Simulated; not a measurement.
# Simulated STM of tetragonal PbO, 3 layers, AA, part 2 of 3

Aim: Tersoff-Hamann images and vacuum spectra of tetragonal PbO, 3 layers, AA.

Plane-wave DFT, LDA, built-in PAW (the session's first sound run).

So far. Step 2 (Relaxing the slab): The lattice constant a goes from 4.050 to 3.933 Å.

## Step 3: Images and spectra

This step: plane-wave DFT, LDA, built-in PAW; Tersoff-Hamann images.

In the Tersoff-Hamann model the current follows the density of the states between the Fermi level and the bias, at the tip's place. That density is a faint tail, so the mesh is dense, empty bands are added and converged tightly, and narrow windows give the spectrum.

The cell differs from the one that the last finished run ended in (c 51.443 → 29.190 Å).

The input, input.yaml:

```yaml
crystal:
  lattice:
    - [3.9330451976, 0.0, 0.0]
    - [0.0, 3.9330451976, 0.0]
    - [0.0, 0.0, 29.1898205109]
  atoms:
    - { symbol: Pb, position: [0.5, 0.0, 0.2911974055] }
    - { symbol: O, position: [0.0, 0.0, 0.3317726702] }
    - { symbol: O, position: [0.5, 0.5, 0.3317726702] }
    - { symbol: Pb, position: [0.0, 0.5, 0.3723721406] }
    - { symbol: Pb, position: [0.5, 0.0, 0.4594900359] }
    - { symbol: O, position: [0.0, 0.0, 0.5] }
    - { symbol: O, position: [0.5, 0.5, 0.5] }
    - { symbol: Pb, position: [0.0, 0.5, 0.5405099641] }
    - { symbol: Pb, position: [0.5, 0.0, 0.6276278594] }
    - { symbol: O, position: [0.0, 0.0, 0.6682273298] }
    - { symbol: O, position: [0.5, 0.5, 0.6682273298] }
    - { symbol: Pb, position: [0.0, 0.5, 0.7088025945] }
kpoints:
  mp_grid: { grid: [16, 16, 1] }
hamiltonian:
  xc: lda
scf:
  occupations: { method: fermi_dirac, width: 0.05 }
  convergence: { dr2_threshold: 1.0e-09 }
  n_extra_bands: 20
efield:
  axis: 3
  dipole_correction: true
  ramp_position: 0.97
  ramp_width: 0.06
output:
  band_densities:
    - { e_range: [-1.0, 0] }
    - { e_range: [-1.5, 0] }
    - { e_range: [-2.5, 0] }
    - { e_range: [0, 1.0] }
    - { e_range: [0, 1.5] }
    - { e_range: [0, 2.5] }
    - { e_range: [-3.0, -2.8] }
    - { e_range: [-2.8, -2.6] }
    - { e_range: [-2.6, -2.4] }
    - { e_range: [-2.4, -2.2] }
    - { e_range: [-2.2, -2.0] }
    - { e_range: [-2.0, -1.8] }
    - { e_range: [-1.8, -1.6] }
    - { e_range: [-1.6, -1.4] }
    - { e_range: [-1.4, -1.2] }
    - { e_range: [-1.2, -1.0] }
    - { e_range: [-1.0, -0.8] }
    - { e_range: [-0.8, -0.6] }
    - { e_range: [-0.6, -0.4] }
    - { e_range: [-0.4, -0.2] }
    - { e_range: [-0.2, 0.0] }
    - { e_range: [0.0, 0.2] }
    - { e_range: [0.2, 0.4] }
    - { e_range: [0.4, 0.6] }
    - { e_range: [0.6, 0.8] }
    - { e_range: [0.8, 1.0] }
    - { e_range: [1.0, 1.2] }
    - { e_range: [1.2, 1.4] }
    - { e_range: [1.4, 1.6] }
    - { e_range: [1.6, 1.8] }
    - { e_range: [1.8, 2.0] }
    - { e_range: [2.0, 2.2] }
    - { e_range: [2.2, 2.4] }
    - { e_range: [2.4, 2.6] }
    - { e_range: [2.6, 2.8] }
    - { e_range: [2.8, 3.0] }
  band_residual_tolerance: 0.0001
  dos: { projected: true, e_range: [-5, 4] }
  write_potential: true
  write_density: true
  volumetric_format: npy
```

Launch:

```sh
$ dft run input.yaml --threads 4 --pin off --max-ram 6144MiB --backend cpu --events-out ev --progress --plain --runs-dir out
```

Numbers of over 12 decimals in the logs are rounded to 6 here.

The program printed:

```text
[...]
Crystal: 12 atoms, lattice volume = 451.533 Å³
Basis set: ecut = 420 eV, 8849 PW (Γ)
Bands: 80, of which v1, the nominal top of the filled ones, is band 60 counted from 1 (59 counted from 0)
Symmetry: 8 space group operations
k-points: 45 of 256
[...]
SCF iter   1: F=—  HF=-72943.530758 eV  |F-HF|=—  |Δ(HF+E_count)|=         —  Δρ=1.05e-2  dr2=4.91e-1  ethr=1.77e-3  p=-0.000 e·Å  D=-4.57e-14 V/Å  ΔV_dip=0.00 eV  dr2_dipole=7.32e-11  V_vac-E_F(+/−)=3.69/3.69 eV  ⟨swp⟩=7.5  Hψ=17749  notcnv=0  defer=174
efield: sawtooth ramp at fractional position 0.9700 (set: `efield.ramp_position`, or a place that a band, a saddle search or an elastic batch's reference lends), width 0.0600; the density the first Hamiltonian is built on has a dipole p = -0.000 e·Å; the dipole correction subtracts the counter field D = -4.57e-14 V/Å, which shifts the + side's vacuum level by +0.00 eV against the − side's; the planar-averaged density in the ramp window peaks in size at 2.2e-5 e/Å³
[...]
SCF iter   2: F=—  HF=-72943.471542 eV  |F-HF|=—  |Δ(HF+E_count)|=   5.92e-2  Δρ=6.86e-3  dr2=1.99e-1  ethr=4.09e-4  p=0.000 e·Å  D=1.89e-6 V/Å  ΔV_dip=-0.00 eV  dr2_dipole=2.92e-10  V_vac-E_F(+/−)=3.88/3.88 eV  ⟨swp⟩=2.9  Hψ=7325  notcnv=0  defer=593
[...]
SCF iter  10: F=-72943.429757 eV  HF=-72943.429757 eV  |F-HF|=1.16e-10  |Δ(HF+E_count)|=   1.83e-9  Δρ=3.83e-7  dr2=5.50e-10  ethr=1.00e-12  p=-0.000 e·Å  D=-5.80e-7 V/Å  ΔV_dip=0.00 eV  dr2_dipole=2.36e-11  V_vac-E_F(+/−)=3.70/3.70 eV  ⟨swp⟩=16.2  Hψ=20245  notcnv=0
SCF 1 converged in 10 iterations: F = -72943.429757 eV  dr2 = 5.50e-10
[...]
SCF converged after 10 iterations
Free energy (F): -72943.429757 eV
[...]
Internal energy: -72943.429757 eV  (E = F + TS)
E sigma→0 (E₀):  -72943.429757 eV
Entropy (-TS):   -0.000000 eV (-0.000 meV/atom)
Fermi energy:    2.968577 eV
Dipole field:    D = 0.000004 V/Å  (p = 0.000009 e·Å, saw-weighted, corrected)
Work function:   Φ+ = 3.7017 eV   Φ− = 3.7018 eV
Levels:          The Fermi level and band energies are counted from a zero that moves with the ramp; work functions are not
[...]
--- Band table (eV; the first three rows and the last of 45) ---
  k-point 0: bands = [... 56 lower, 0.5133, 1.4045, 1.8148, 2.1708, 4.2281, 4.2721, 4.3947, 4.6398, ... 16 higher]
  k-point 1: bands = [... 56 lower, 0.5938, 1.4110, 1.8277, 2.1804, 4.3257, 4.3614, 4.4920, 4.7528, ... 16 higher]
  k-point 2: bands = [... 56 lower, 0.6844, 1.4220, 1.8490, 2.1886, 4.5886, 4.6032, 4.7643, 5.0543, ... 16 higher]
  k-point 44: bands = [... 56 lower, 1.1629, 1.1629, 1.1678, 1.1678, 3.6392, 3.6392, 4.4740, 4.4740, ... 16 higher]
--- Band densities, each state counted as filled ---
  window                                       electrons  max residual (eV)  cut levels
  e_range: [-1, 0]                              0.476562             2.6e-6           0
  e_range: [-1.5, 0]                            1.609375             2.6e-6           0
  e_range: [-2.5, 0]                           12.445312             3.1e-6           0
  e_range: [0, 1]                               0.140625             3.1e-5           0
  e_range: [0, 1.5]                             0.664062             3.2e-5           0
  e_range: [0, 2.5]                             7.500000             5.0e-5           0
  e_range: [-3, -2.8]                           2.203125             1.8e-6           0
  e_range: [-2.8, -2.6]                         1.984375             1.6e-6           0
  e_range: [-2.6, -2.4]                         2.585938             1.6e-6           0
  e_range: [-2.4, -2.2]                         2.218750             1.8e-6           0
  e_range: [-2.2, -2]                           3.062500             2.9e-6           0
  e_range: [-2, -1.8]                           2.109375             3.1e-6           0
  e_range: [-1.8, -1.6]                         1.062500             1.5e-6           0
  e_range: [-1.6, -1.4]                         1.039062             2.1e-6           0
  e_range: [-1.4, -1.2]                         0.593750             2.6e-6           0
  e_range: [-1.2, -1]                           0.476562             2.5e-6           0
  e_range: [-1, -0.8]                           0.312500             2.6e-6           0
  e_range: [-0.8, -0.6]                         0.164062             2.2e-6           0
  e_range: [-0.6, -0.4]                         0.000000                  -           0
  e_range: [-0.4, -0.2]                         0.000000                  -           0
  e_range: [-0.2, 0]                            0.000000                  -           0
  e_range: [0, 0.2]                             0.000000                  -           0
  e_range: [0.2, 0.4]                           0.000000                  -           0
  e_range: [0.4, 0.6]                           0.000000                  -           0
  e_range: [0.6, 0.8]                           0.078125             3.1e-5           0
  e_range: [0.8, 1]                             0.062500             2.4e-5           0
  e_range: [1, 1.2]                             0.187500             3.1e-5           0
  e_range: [1.2, 1.4]                           0.109375             3.1e-5           0
  e_range: [1.4, 1.6]                           0.429688             3.2e-5           0
  e_range: [1.6, 1.8]                           0.914062             5.0e-5           0
  e_range: [1.8, 2]                             1.343750             3.5e-5           0
  e_range: [2, 2.2]                             2.156250             3.5e-5           0
  e_range: [2.2, 2.4]                           1.500000             3.4e-5           0
  e_range: [2.4, 2.6]                           2.062500             3.4e-5           0
  e_range: [2.6, 2.8]                           1.062500             3.1e-5           0
  e_range: [2.8, 3]                             1.515625             2.9e-5           0
```

The job ended after 61 s (4 threads of Arm Neoverse V2, shared host; peak memory 2 GiB).

This step gave:

- dipole along the normal: 9.40e-6 e·Å
- decay constant at -1 V: 1.060 Å⁻¹
- decay constant at -1.5 V: 1.116 Å⁻¹
- decay constant at -2.5 V: 1.243 Å⁻¹
- decay constant at +1 V: 1.345 Å⁻¹
- decay constant at +1.5 V: 0.6991 Å⁻¹
- decay constant at +2.5 V: 0.6813 Å⁻¹

Tip height over the top atom over a1 and a2. Constant current at the density 4.744e-07 e/Å^3, sample bias +1 V.

Ten even steps from '0' (2.43 Å) to '9' (3.72 Å):
```
999999887765444456778899999
999999887765555556778899999
999998887766655666778889999
999998887777666677778889999
999888888777777777788888899
888888888888877888888888888
888888888888888888888888888
777777888888888888888877777
666677888899999999888877666
555667788999999999988776655
344567788999999999988776544
123467788999999999988776432
012456788999999999988765421
012456788999999999988765421
123467788999999999988776432
344567788999999999988776544
555667788999999999988776655
666677888899999999888877666
777777888888888888888877777
888888888888888888888888888
888888888888877888888888888
999888888777777777788888899
999998887777666677778889999
999998887766655666778889999
999999887765555556778899999
999999887765444456778899999
999999887765444456778899999
```
Columns: a1 from 0 to 0.963; rows upwards: a2 from 0 to 0.963.

Tip height over the top atom over a1 and a2. Constant current at the density 2.219e-03 e/Å^3, sample bias +2.5 V.

Ten even steps from '_' (3.41 Å) to '@' (3.55 Å):
```
##########%%%%%%@@@@@@@@@@@@@@@@@@@@@@@@%%%%%%########
****######%%%%%%%%@@@@@@@@@@@@@@@@@@@@%%%%%%%%######**
******######%%%%%%@@@@@@@@@@@@@@@@@@@@%%%%%%######****
**********####%%%%%%@@@@@@@@@@@@@@@@%%%%%%####********
++++++******####%%%%%%@@@@@@@@@@@@%%%%%%####******++++
====++++++****####%%%%%%%%%%%%%%%%%%%%####****++++++==
========++++****####%%%%%%%%%%%%%%%%####****++++======
--------==++++****####%%%%%%%%%%%%####****++++==------
::::::----==++++****######%%%%######****++++==----::::
......::----==++++****############****++++==----::....
____....::--====++****############****++====--::....__
______..::::--==++******########******++==--::::..____
______....::--==++++****########****++++==--::....____
______....::--==++++****########****++++==--::....____
______..::::--==++******########******++==--::::..____
____....::--====++****############****++====--::....__
......::----==++++****############****++++==----::....
::::::----==++++****######%%%%######****++++==----::::
--------==++++****####%%%%%%%%%%%%####****++++==------
========++++****####%%%%%%%%%%%%%%%%####****++++======
====++++++****####%%%%%%%%%%%%%%%%%%%%####****++++++==
++++++******####%%%%%%@@@@@@@@@@@@%%%%%%####******++++
**********####%%%%%%@@@@@@@@@@@@@@@@%%%%%%####********
******######%%%%%%@@@@@@@@@@@@@@@@@@@@%%%%%%######****
****######%%%%%%%%@@@@@@@@@@@@@@@@@@@@%%%%%%%%######**
##########%%%%%%@@@@@@@@@@@@@@@@@@@@@@@@%%%%%%########
##########%%%%%%@@@@@@@@@@@@@@@@@@@@@@@@%%%%%%########
```
Columns: a1 from 0 to 0.963; rows upwards: a2 from 0 to 0.963.

Tip height over the top atom over a1 and a2. Constant current at the density 3.625e-05 e/Å^3, sample bias -1.5 V.

Ten even steps from '0' (3.21 Å) to '9' (3.69 Å):
```
555444322110000001122344455
555544332210000001223344555
555554433211100111233445555
666655443221111112234455666
766665544332211223344556666
777766554433222233445566777
887776655443333334455667778
888877665544333344556677888
998887766554444445566778889
999988776655444455667788999
999988876655544555667888999
999998877665555556677889999
999998877665555556677889999
999998877665555556677889999
999998877665555556677889999
999988876655544555667888999
999988776655444455667788999
998887766554444445566778889
888877665544333344556677888
887776655443333334455667778
777766554433222233445566777
766665544332211223344556666
666655443221111112234455666
555554433211100111233445555
555544332210000001223344555
555444322110000001122344455
555443322110000001122334455
```
Columns: a1 from 0 to 0.963; rows upwards: a2 from 0 to 0.963.

Tip height over the top atom over a1 and a2. Constant current at the density 7.307e-06 e/Å^3, sample bias -1 V.

Ten even steps from '_' (3.25 Å) to '@' (3.67 Å):
```
++++++====----::::....____________....::::----====++++
++++++++====----::....____________....::----====++++++
++++++++++====--::::....________....::::--====++++++++
******++++++====--::::............::::--====++++++****
**********++++====--::::::....::::::--====++++********
########****++++====----::::::::----====++++****######
%%########****++++====------------====++++****########
%%%%%%%%####****++++====--------====++++****####%%%%%%
@@%%%%%%%%####****++++============++++****####%%%%%%%%
@@@@@@%%%%%%####****++++========++++****####%%%%%%@@@@
@@@@@@@@%%%%####****++++++====++++++****####%%%%@@@@@@
@@@@@@@@@@%%%%####****++++++++++++****####%%%%@@@@@@@@
@@@@@@@@@@%%%%####****++++++++++++****####%%%%@@@@@@@@
@@@@@@@@@@%%%%####****++++++++++++****####%%%%@@@@@@@@
@@@@@@@@@@%%%%####****++++++++++++****####%%%%@@@@@@@@
@@@@@@@@%%%%####****++++++====++++++****####%%%%@@@@@@
@@@@@@%%%%%%####****++++========++++****####%%%%%%@@@@
@@%%%%%%%%####****++++============++++****####%%%%%%%%
%%%%%%%%####****++++====--------====++++****####%%%%%%
%%########****++++====------------====++++****########
########****++++====----::::::::----====++++****######
**********++++====--::::::....::::::--====++++********
******++++++====--::::............::::--====++++++****
++++++++++====--::::....________....::::--====++++++++
++++++++====----::....____________....::----====++++++
++++++====----::::....____________....::::----====++++
++++======----::::....____________....::::----======++
```
Columns: a1 from 0 to 0.963; rows upwards: a2 from 0 to 0.963.

Density over a1 and a2. Constant height 3.5 Å over the top atom, sample bias +1 V.

Ten even steps from '0' (0.11 × 1e-7 e/Å³) to '9' (8.54 × 1e-7 e/Å³):
```
999887654322111122345678899
999877654332222223345677899
888876654433222233445667888
887776654433333333445667778
777666555444444444455566677
666655555555544555555555666
555555555555555555555555555
334444555666666666655544443
223334556677777777665543332
112234456778888887765443221
011123456788999988765432111
000123456789999998765432100
000123456789999998765432100
000123456789999998765432100
000123456789999998765432100
011123456788999988765432111
112234456778888887765443221
223334556677777777665543332
334444555666666666655544443
555555555555555555555555555
666655555555544555555555666
777666555444444444455566677
887776654433333333445667778
888876654433222233445667888
999877654332222223345677899
999887654322111122345678899
999887654322111122345678899
```
Columns: a1 from 0 to 0.963; rows upwards: a2 from 0 to 0.963.

Local density of states 4 A over the top atom against energy, zero at the Fermi level of the run, which the smearing sets inside the gap; values in e/(Å³ eV):

```tsv
energy (eV)	mean over the cell	over Pb (atom 12)	over O (atom 10)
-2.90	1.1e-5	1.7e-5	9.9e-6
-2.70	5.8e-6	1.4e-5	4.2e-6
-2.50	1.7e-5	3.4e-5	1.4e-5
-2.30	1.1e-5	2.3e-5	8.7e-6
-2.10	2.3e-5	5.1e-5	1.8e-5
-1.90	1.5e-5	3.6e-5	1.2e-5
-1.70	2.0e-5	4.2e-5	1.7e-5
-1.50	3.9e-5	6.0e-5	3.7e-5
-1.30	1.6e-5	2.5e-5	1.5e-5
-1.10	2.9e-5	4.0e-5	2.8e-5
-0.90	6.4e-6	9.0e-6	6.2e-6
-0.70	6.3e-6	8.1e-6	6.2e-6
-0.50	0	0	0
-0.30	0	0	0
-0.10	0	0	0
0.10	0	0	0
0.30	0	0	0
0.50	0	0	0
0.70	3.2e-7	4.6e-9	6.0e-7
0.90	3.0e-7	3.5e-9	5.1e-7
1.10	1.4e-6	2.2e-8	2.0e-6
1.30	1.2e-4	1.3e-4	1.2e-4
1.50	2.4e-4	2.6e-4	2.4e-4
1.70	7.1e-4	7.7e-4	7.1e-4
1.90	6.3e-4	6.4e-4	6.3e-4
2.10	0.00140	9.8e-4	0.00143
2.30	0.00136	0.00122	0.00136
2.50	0.00290	0.00279	0.00291
2.70	8.8e-4	8.5e-4	8.9e-4
2.90	5.4e-4	5.6e-4	5.6e-4
```

States from 0 to 1 eV. Table of planar mean of the window's density by height over the top atom:

```tsv
height over the top atom (Å)	planar mean of the window's density (e/Å³)
1.50	6.2e-5
1.75	3.6e-5
2.00	2.1e-5
2.25	1.1e-5
2.50	6.2e-6
2.75	3.3e-6
3.00	1.8e-6
3.25	9.2e-7
3.50	4.7e-7
3.75	2.4e-7
4.00	1.2e-7
4.25	6.3e-8
4.50	3.2e-8
4.75	1.6e-8
5.00	8.2e-9
5.25	4.1e-9
5.50	2.1e-9
5.75	1.0e-9
6.00	5.2e-10
6.25	2.6e-10
6.50	1.3e-10
6.75	6.8e-11
```

Projected DOS per atom over height of the atomic layer and energy from the Fermi level. Layers: Pb O2 Pb Pb O2 Pb Pb O2 Pb from below.

Ten even steps from '_' (0.00 states/eV) to '@' (1.58 states/eV), each cell a mean:
```
%%..::--__--::..%%
==..::::__::::..==
::..====..====..::
**::++++::++++::**
%%::++==..==++::%%
--..==--..--==..--
______..__..______
__________________
__________________
__________________
__________________
__________________
__....__..__....__
::--::..--..::--::
==@@::::%%::::@@==
--@@::--@@--::@@--
::%%--::##::--%%::
..**..::**::..**..
..++....++....++..
..==....==....==..
..**....**....**..
::++::::++::::++::
```
Columns: height of the atomic layer (Å) from 8.5 to 20.7 (not evenly spaced); rows upwards: energy from the Fermi level (eV) from -4.97 to 3.92.

Band density in the ca plane at fractional y = 0.000, with atoms of Pb and O within 0.2 Å of it.

Values in units of 1e-2 Å⁻³, 6 rows by 16 columns, each cell a mean:
```
 0.0  0.0  0.0  0.0  0.0  0.0  0.0  0.1  0.9  0.9  0.0  0.1  0.3  3.6  1.7  0.0
 0.0  0.0  0.0  0.0  0.0  0.0  0.1  0.1  0.0  0.1  0.1  0.5  0.5  0.1  0.2  0.0
 0.0  0.0  0.0  0.0  0.0  0.0  0.1  0.0  0.0  0.0  0.1  0.7 -0.3  0.2  0.1  0.1
 0.0  0.0  0.0  0.0  0.0  0.0  0.1  0.1  0.0  0.0  0.1  0.7  0.1  0.2  0.1  0.1
 0.0  0.0  0.0  0.0  0.0  0.0  0.1  0.1  0.1  0.1  0.0  0.3  0.3  0.3  0.3  0.0
 0.0  0.0  0.0  0.0  0.0  0.0  0.0  0.1  2.0  1.5  0.0  0.0  0.4  7.1  2.9  0.0
```
Columns run along c (16.0 Å, from fractional 0.04 to 0.59 of the cell), rows up along a (3.9 Å). Atoms in or near the plane, at fractional coordinates: Pb at (0.29, 0.50), O at (0.33, 0.00), Pb at (0.46, 0.50), O at (0.50, 0.00).

[end of part 2 of 3]

[Logs are printed without paths, hosts, clocks, repeated set-up lines and the standing remarks that a program may print on its own settings, such as how far it seeks lower states.]

[Hosts, paths, dates, database ids (printed as entryN), source tags and the programs' standing remarks are cut or masked in the printed files.]
